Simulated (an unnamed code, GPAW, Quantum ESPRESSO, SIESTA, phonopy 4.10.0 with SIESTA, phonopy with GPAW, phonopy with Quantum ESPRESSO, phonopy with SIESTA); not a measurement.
## NbTlS3 (Pm-3m): frozen phonons in the unit cell: force constants by phonopy, SIESTA LDA TZP

phonopy 4.10.0 with SIESTA 5.4.2; DFT LDA, numerical atomic orbitals (TZP), PseudoDojo norm-conserving pseudopotentials converted to PSML.

The structure was built from a prototype and need not be the compound's stable phase.

The structure is cubic, space group Pm-3m (No. 221). The conventional cell has a = 4.772 Å, b = 4.772 Å, c = 4.772 Å, α = 90.00°, β = 90.00°, γ = 90.00°. Tl has 12 S at 3.37 Å nearest. Nearest to Nb lie 6 S at 2.39 Å. S has 2 Nb at 2.39 Å nearest. Farther neighbours and most contacts between anions are not listed.

Numbers from this step:

```
highest optical zone-centre mode (no LO-TO term) : 366.1 cm⁻¹
lowest optical zone-centre mode                  : 37.97 cm⁻¹
```

No LO-TO term; unit eigenvectors of the mass-weighted matrix. The modes at Γ (shares of kinetic energy by element, %):

```
mode  frequency (cm⁻¹)  symmetry  Tl %  Nb %  S %
   1               0.0       T1u    52    24   24
   2               0.0       T1u    52    24   24
   3               0.0       T1u    52    24   24
   4              38.0       T1u    48    26   26
   5              38.0       T1u    48    26   26
   6              38.0       T1u    48    26   26
   7              90.8       T1u     0    43   57
   8              90.8       T1u     0    43   57
   9              90.8       T1u     0    43   57
  10             107.8       T2u     0     0  100
  11             107.8       T2u     0     0  100
  12             107.8       T2u     0     0  100
  13             366.1       T1u     0     7   93
  14             366.1       T1u     0     7   93
  15             366.1       T1u     0     7   93
```

The highest optical mode goes from 346 cm⁻¹ in the first level to 366 cm⁻¹ in the same cell.

**Question.** Which input gives these results?

The system, level and task follow from the heading and the kind of results. Meshes, cutoffs and thresholds can't be read from the results; these are the ones that the run used.

phonons.py reads:

```python
import numpy as np
import phonopy

ph = phonopy.load('phonopy_disp.yaml', produce_fc=False, is_nac=False)
f = np.load('forces.npy')
ph.forces = f - f.mean(axis=1, keepdims=True)
ph.produce_force_constants()
ph.symmetrize_force_constants()
ph.run_qpoints([[0, 0, 0]])
print('THz', np.round(ph.qpoints.frequencies[0], 3))
ph.set_irreps([0, 0, 0], degeneracy_tolerance=0.05)
ph.show_irreps()
```

On the command line:

```bash
> python phonons.py
```

Run time: 8.3 min on 4 threads of Arm Neoverse V2, shared host (SIESTA, forces on displaced supercells, LDA, NbTlS3, 5 atoms, k-mesh 8×8×8, basis TZP, supercell 1×1×1).

[Host names and launcher messages were left out of these logs when they were recorded.]

[Logs are printed without paths, hosts, clocks, repeated set-up lines and the standing remarks that a program may print on its own settings, such as how far it seeks lower states.]

[Hosts, paths, dates, database ids (printed as entryN), source tags and the programs' standing remarks are cut or masked in the printed files.]

[This study's Quantum ESPRESSO runs used version 7.5.]
